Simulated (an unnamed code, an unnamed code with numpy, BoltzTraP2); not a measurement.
# Carriers in Cu3SeI (invented, antiperovskite type), part 3 of 4

Aim: where do the bands of Cu3SeI (invented, antiperovskite type) have their extrema, how heavy are electrons and holes, and what Seebeck coefficient follows?

unnamed code; DFT PBEsol, scalar-relativistic, plane waves, PAW.

So far, gap on the ground-state mesh (eV): 0.414 in steps 3, 4 and 5. The relaxed cell has a = 4.642 Å (conventional setting).

### Step 9. Curvature at the band edges

The curvature is taken from levels at small steps around each extremum, in 13 directions and at two step lengths.

input.yaml reads:

```yaml
crystal:
  lattice:
    - [4.6419871192, 0.0, 0.0]
    - [0.0, 4.6419871192, 0.0]
    - [0.0, 0.0, 4.6419871192]
  atoms:
    - { symbol: I, position: [0.0, 0.0, 0.0] }
    - { symbol: Se, position: [0.5, 0.5, 0.5] }
    - { symbol: Cu, position: [0.5, 0.5, 0.0] }
    - { symbol: Cu, position: [0.5, 0.0, 0.5] }
    - { symbol: Cu, position: [0.0, 0.5, 0.5] }
kpoints:
  mp_grid: { grid: [8, 8, 8] }
hamiltonian:
  xc: pbesol
scf:
  occupations: { method: gaussian, width: 0.01 }
  n_extra_bands: 11
output:
  eigenvalues: true
  eigenstates:
    kpoints:
      - [0.0, -0.5, -0.5]
      - [0.005910362, -0.5, -0.5]
      - [0.0, -0.494089638, -0.5]
      - [0.0, -0.5, -0.494089638]
      - [0.004179257, -0.495820743, -0.5]
      - [0.004179257, -0.504179257, -0.5]
      - [0.004179257, -0.5, -0.495820743]
      - [0.004179257, -0.5, -0.504179257]
      [... 204 more points cut here ...]
checkpoint:
  read: start.run
  write: ck
  compress: false
  write_wavefunctions: false
  write_every: 100000
```

Run with:

```bash
> dft run input.yaml --threads 4 --pin off --max-ram 9216MiB --backend cpu --events-out ev --progress --plain --runs-dir out
```

Numbers of over 12 decimals in the logs are rounded to 6 here.

The log of the run:

```text
[...]
Crystal: 5 atoms, lattice volume = 100.026 Å³
Basis set: ecut = 420 eV, 1935 PW (Γ)
Bands: 56, of which v1, the nominal top of the filled ones, is band 45 counted from 1 (44 counted from 0)
Symmetry: 48 space group operations
[...]
k-points: 35 of 512
[...]
SCF iter   3: F=-32621.585841 eV  HF=-32621.585841 eV  |F-HF|=5.09e-11  |Δ(HF+E_count)|=  1.38e-10  Δρ=3.98e-7  dr2=9.53e-11  ethr=1.00e-12  ⟨swp⟩=1.9  Hψ=4643  notcnv=0
SCF 1 converged in 3 iterations: F = -32621.585841 eV  dr2 = 9.53e-11
[...]
SCF converged after 3 iterations
Free energy (F): -32621.585841 eV
[...]
Internal energy: -32621.585841 eV  (E = F + TS)
E sigma→0 (E₀):  -32621.585841 eV
Fermi energy:    10.847436 eV
[...]
--- Band table (eV; the first three rows and the last of 35) ---
  k-point 0: bands = [... 41 lower, 8.9487, 8.9487, 8.9487, 9.0799, 11.6158, 11.6158, 11.6348, 17.5034, ... 7 higher]
  k-point 1: bands = [... 41 lower, 9.0633, 9.0907, 9.0907, 9.1799, 11.6666, 11.9388, 12.1097, 16.5957, ... 7 higher]
  k-point 2: bands = [... 41 lower, 9.0295, 9.3654, 9.3654, 9.4020, 11.8175, 12.7803, 13.2956, 15.4060, ... 7 higher]
  k-point 34: bands = [... 41 lower, 8.9942, 9.6748, 9.6748, 9.6748, 15.6031, 15.6031, 15.6031, 16.4536, ... 7 higher]
```

Wall time 7.9 s (4 threads of Intel Xeon Platinum 8488C (Sapphire Rapids), shared host); peak memory 0.83 GiB; 30 s of CPU time.

This step gave:

```yaml
gap: 0.4136 eV
least_direct_gap_at_the_extrema: 0.4136 eV
```

Principal masses from central differences at 0.008 and 0.03 1/Å; none where several bands meet, where no mass tensor could be fitted or where the gap at the point is too small for a parabola. Band extrema:

```
      band     point     k1      k2      k3  valleys in the zone  degeneracy  E - E_VBM (eV)  direct gap there (eV)  m1 (m_e)  m2 (m_e)  m3 (m_e)  DOS mass of one valley (m_e)  conductivity mass (m_e)  non-parabolicity (1/eV)
conduction         M      0    -0.5    -0.5                    3           1          0.4136                 0.4136      0.14     0.251     0.251                         0.207                    0.198                        -
conduction         Γ      0       0       0                    1           2          0.9753                  2.536         -         -         -                             -                        -                        -
   valence         M      0    -0.5    -0.5                    3           2               0                 0.4136         -         -         -                             -                        -                        -
   valence  Γ-R 0.59  0.296  0.2945  0.2945                    8           1         -0.1372                  2.788     0.228      3.03      3.07                          1.28                    0.594                        -
```

Cartesian directions of the cell. Directional masses, by row:

```
      band     point  branch from the edge  offset from the edge (eV)  m along 100 (m_e)  m along 010 (m_e)  m along 001 (m_e)  m along 110 (m_e)  m along 101 (m_e)  m along 011 (m_e)  m along 111 (m_e)
conduction         M                     1                          0              0.139              0.251              0.251              0.179              0.179              0.251              0.198
conduction         Γ                     1                          0               2.15               2.15               2.15              0.881              0.881              0.881              0.549
conduction         Γ                     2                          0              0.315              0.315              0.315                0.4                0.4                0.4              0.549
conduction         Γ                     3                      0.019              0.224              0.224              0.224              0.225              0.225              0.225              0.225
   valence         M                     1                          0              0.517              0.411              0.411              0.459              0.459               1.47              0.914
   valence         M                     2                          0              0.517              0.238              0.238              0.326              0.326              0.168              0.217
   valence  Γ-R 0.59                     1                          0              0.596              0.593              0.593               0.33               0.33              0.328              0.228
```

The band alignment (eV, zero at the valence-band maximum):

```
                  energy (eV)
    conduction M         0.41
    conduction Γ         0.97
    conduction Γ         0.97
    conduction Γ         0.99
       valence M         0.00
       valence M         0.00
valence Γ-R 0.59        -0.14
```

The refined gap is 0.414 eV, within a few meV of the value on the ground-state mesh. Spin–orbit coupling is left out, and with these heavy atoms it can move the edges and change the masses.

### Step 10. Transport from the interpolated bands

The bands are interpolated by star functions and summed on a fine mesh. With rigid bands and one relaxation time τ, the Seebeck coefficient is free of τ and the conductivities scale with it.

This step: DFT PBEsol, scalar-relativistic, plane waves, PAW (unnamed code with numpy post-processing).

Numbers from this step:

```yaml
hole_density_of_states_mass_at_300_k: 1.77 m_e, all valleys
electron_density_of_states_mass_at_300_k: 0.469 m_e, all valleys; rough where light
gap_used: 0.4136 eV
```

Rigid bands, constant relaxation time; rows that the mesh does not resolve are left out; x, y and z agree. Transport, by row, the first 40 of 48 rows:

```
T (K)  doping (cm^-3, + holes)  mu - E_VBM (eV)  S x (uV/K)  sigma/tau x (1/(Ω m s))  kappa_e/tau x (W/(m K s))  S² sigma/tau x (W/(m K² s))  R_H, B along z (cm³/C)  Lorenz number (1e-8 V²/K²)  conductivity mass (m_e)  minority/majority carriers  mean S with tau ~ 1/DOS (uV/K)
  300                 -1.00e21           0.9502       -20.6                  7.99e19                    5.98e14                      3.40e10                -0.00535                         2.5                    0.353                    6.50e-18                            11.2
  300                 -3.00e20           0.6905       -42.5                  2.82e19                    2.00e14                      5.09e10                 -0.0182                        2.37                      0.3                    5.00e-13                           -20.2
  300                 -1.00e20           0.5585       -73.2                  1.05e19                    7.18e13                      5.61e10                 -0.0561                        2.28                    0.269                    2.50e-10                           -41.4
  300                 -3.00e19           0.4762      -132.4                  3.46e18                    2.18e13                      6.06e10                  -0.192                         2.1                    0.245                     2.00e-8                           -89.1
  300                 -1.00e19           0.4294      -207.9                  1.20e18                    7.13e12                      5.21e10                  -0.582                        1.97                    0.234                     3.60e-7                          -158.5
  300                 -3.00e18           0.3912      -303.9                  3.68e17                    2.11e12                      3.40e10                   -1.95                        1.91                     0.23                     5.30e-6                            -250
  300                 -1.00e18           0.3607      -396.2                  1.23e17                    7.01e11                      1.93e10                   -5.85                        1.89                    0.229                     5.20e-5                          -340.4
  300                 -1.00e17           0.3004      -589.5                  1.24e16                    9.49e10                       4.33e9                   -57.9                        2.54                    0.228                      0.0053                          -535.8
  300                  1.00e17           0.1649       761.5                  4.70e15                    1.00e11                       2.72e9                    59.6                        7.14                    0.603                      0.0053                           530.6
  300                  1.00e18           0.1054       589.4                  4.60e16                    3.49e11                      1.60e10                    6.38                        2.53                    0.613                     5.40e-5                           484.7
  300                  3.00e18           0.0768       495.6                  1.38e17                    1.03e12                      3.38e10                    2.13                        2.49                    0.614                     5.90e-6                           392.1
  300                  1.00e19           0.0449       394.1                  4.55e17                    3.41e12                      7.07e10                   0.635                         2.5                    0.619                     5.20e-7                           290.8
  300                  3.00e19           0.0144       305.5                  1.34e18                    1.01e13                      1.25e11                   0.209                        2.53                    0.631                     5.30e-8                           202.4
  300                  1.00e20          -0.0232       219.7                  4.22e18                    3.30e13                      2.04e11                  0.0605                        2.61                    0.668                     3.70e-9                           117.4
  300                  3.00e20          -0.0659       161.3                  1.15e19                    9.43e13                      3.00e11                  0.0184                        2.73                    0.734                    2.40e-10                            59.5
  300                  1.00e21          -0.1257       125.8                  3.38e19                    2.59e14                      5.34e11                 0.00413                        2.56                    0.835                    7.00e-12                            18.7
  600                 -1.00e21           0.9354       -49.1                  7.88e19                    1.19e15                      1.90e11                -0.00537                        2.52                    0.357                     4.20e-9                             5.1
  600                 -3.00e20           0.6801       -80.9                  2.78e19                    3.78e14                      1.82e11                 -0.0183                        2.27                    0.305                     2.00e-6                           -41.4
  600                 -1.00e20           0.5394      -135.3                  1.01e19                    1.30e14                      1.85e11                 -0.0561                        2.13                    0.278                     9.00e-5                           -85.9
  600                 -3.00e19           0.4403      -215.7                  3.23e18                    4.09e13                      1.50e11                   -0.19                        2.11                    0.262                       0.002                          -160.4
  600                 -1.00e19           0.3727      -293.2                  1.13e18                    1.99e13                      9.73e10                  -0.553                        2.93                    0.255                       0.022                          -243.2
  600                 -3.00e18           0.3158      -322.4                  4.31e17                    2.36e13                      4.48e10                   -1.38                        9.11                        -                        0.18                          -323.5
  600                 -1.00e18           0.2875      -261.9                  2.81e17                    3.22e13                      1.93e10                   -1.86                          19                        -                        0.54                            -359
  600                 -1.00e17            0.273      -188.2                  2.37e17                    3.73e13                       8.39e9                   -1.94                        26.2                        -                        0.94                          -372.2
  600                  1.00e17           0.2697      -166.9                  2.29e17                    3.83e13                       6.39e9                   -1.92                        27.9                        -                        0.94                          -374.4
  600                  1.00e18           0.2553       -53.6                  2.07e17                    4.22e13                       5.93e8                   -1.68                          34                        -                        0.54                          -378.8
  600                  3.00e18           0.2279       203.2                  2.06e17                    4.26e13                       8.50e9                  -0.681                        34.4                        -                        0.19                          -348.6
  600                  1.00e19           0.1749       471.7                  3.84e17                    2.65e13                      8.54e10                   0.268                        11.5                    0.753                       0.025                           -50.1
  600                  3.00e19           0.1186       455.3                  1.05e18                    2.17e13                      2.18e11                   0.145                        3.45                    0.808                      0.0028                             235
  600                  1.00e20           0.0543       365.7                  3.42e18                    4.72e13                      4.57e11                  0.0444                         2.3                    0.825                     2.40e-4                           225.4
  600                  3.00e20          -0.0081         282                  9.94e18                    1.27e14                      7.91e11                  0.0137                        2.13                    0.851                     2.40e-5                           155.1
  600                  1.00e21          -0.0859       199.9                  3.11e19                    3.58e14                      1.24e12                 0.00322                        1.92                    0.906                     1.60e-6                            94.2
  900                 -1.00e21           0.9137       -76.3                  7.70e19                    1.75e15                      4.48e11                -0.00544                        2.52                    0.366                     6.10e-6                            -4.8
  900                 -3.00e20           0.6605      -117.9                  2.70e19                    5.54e14                      3.76e11                 -0.0183                        2.28                    0.313                     5.30e-4                           -62.3
  900                 -1.00e20           0.5081      -180.1                  9.84e18                    2.17e14                      3.19e11                  -0.055                        2.44                     0.29                       0.011                          -123.2
  900                 -3.00e19           0.3982      -226.1                  3.63e18                    1.76e14                      1.86e11                   -0.15                        5.39                        -                        0.14                          -197.6
  900                 -1.00e19           0.3457      -193.8                  2.23e18                    2.33e14                      8.37e10                  -0.222                        11.6                        -                        0.48                          -239.2
  900                 -3.00e18           0.3248      -151.7                  1.90e18                    2.65e14                      4.36e10                  -0.238                        15.6                        -                         0.8                          -254.6
  900                 -1.00e18           0.3189      -135.4                  1.82e18                    2.75e14                      3.34e10                   -0.24                        16.8                        -                        0.93                          -258.6
  900                 -1.00e17           0.3162      -127.5                  1.79e18                    2.79e14                      2.91e10                   -0.24                        17.3                        -                        0.99                          -260.4
```

Mean of the diagonal. The Seebeck coefficient by p-type doping:

```
p-type doping (cm^-3)  300 K (μV/K)  600 K (μV/K)  900 K (μV/K)
               1.0e17           762          -167          -126
               1.0e18           589         -53.6          -117
               3.0e18           496           203         -97.4
               1.0e19           394           472         -17.9
               3.0e19           306           455           197
               1.0e20           220           366           372
               3.0e20           161           282           331
               1.0e21           126           200           240
```

The density of states has structure finer than the step of the table below, so its rows give means over 0.1 eV, whole bins alone (the curve runs from -1.5 to 1.9 eV). Peaks (eV: height): -1.48: 5.71, -1.02: 13.8, 1.58: 3.12.

Table of density of states by energy, zero at the valence-band maximum; means over each step:

```
energy (eV)  density of states (states/eV/cell)
       -1.4                                5.22
       -1.3                                4.54
       -1.2                                4.49
       -1.1                                8.25
       -1.0                                11.3
       -0.9                                5.52
       -0.8                                4.17
       -0.7                                4.08
       -0.6                                4.17
       -0.5                                4.38
       -0.4                                4.51
       -0.3                                4.51
       -0.2                                4.43
       -0.1                                1.03
        0.0                               0.113
        0.1                                   0
        0.2                                   0
        0.3                                   0
        0.4                             0.00945
        0.5                              0.0745
        0.6                               0.138
        0.7                               0.197
        0.8                               0.253
        0.9                               0.310
        1.0                               0.505
        1.1                               0.802
        1.2                                1.06
        1.3                                1.32
        1.4                                1.61
        1.5                                2.22
        1.6                                2.88
        1.7                                1.93
        1.8                                1.54
```

The hot, lightly doped rows show conduction by both carriers. Its onset is set by the gap, which a semilocal level does not get right.

Settings: bands on 12×12×12 points, 599 star functions (5 a point), sums on 77×77×77; no shift of the gap.

The thermal density-of-states mass of electrons, 0.47 mₑ, agrees with 0.43 mₑ from the curvature and the valley count.

(Continued in part 4 of 4.)

[Launcher and loader lines and one remark on files are left out of these logs.]

[Logs are printed without paths, hosts, clocks, repeated set-up lines and the standing remarks that a program may print on its own settings, such as how far it seeks lower states.]

[Hosts, paths, dates, database ids (printed as entryN), source tags and the programs' standing remarks are cut or masked in the printed files.]
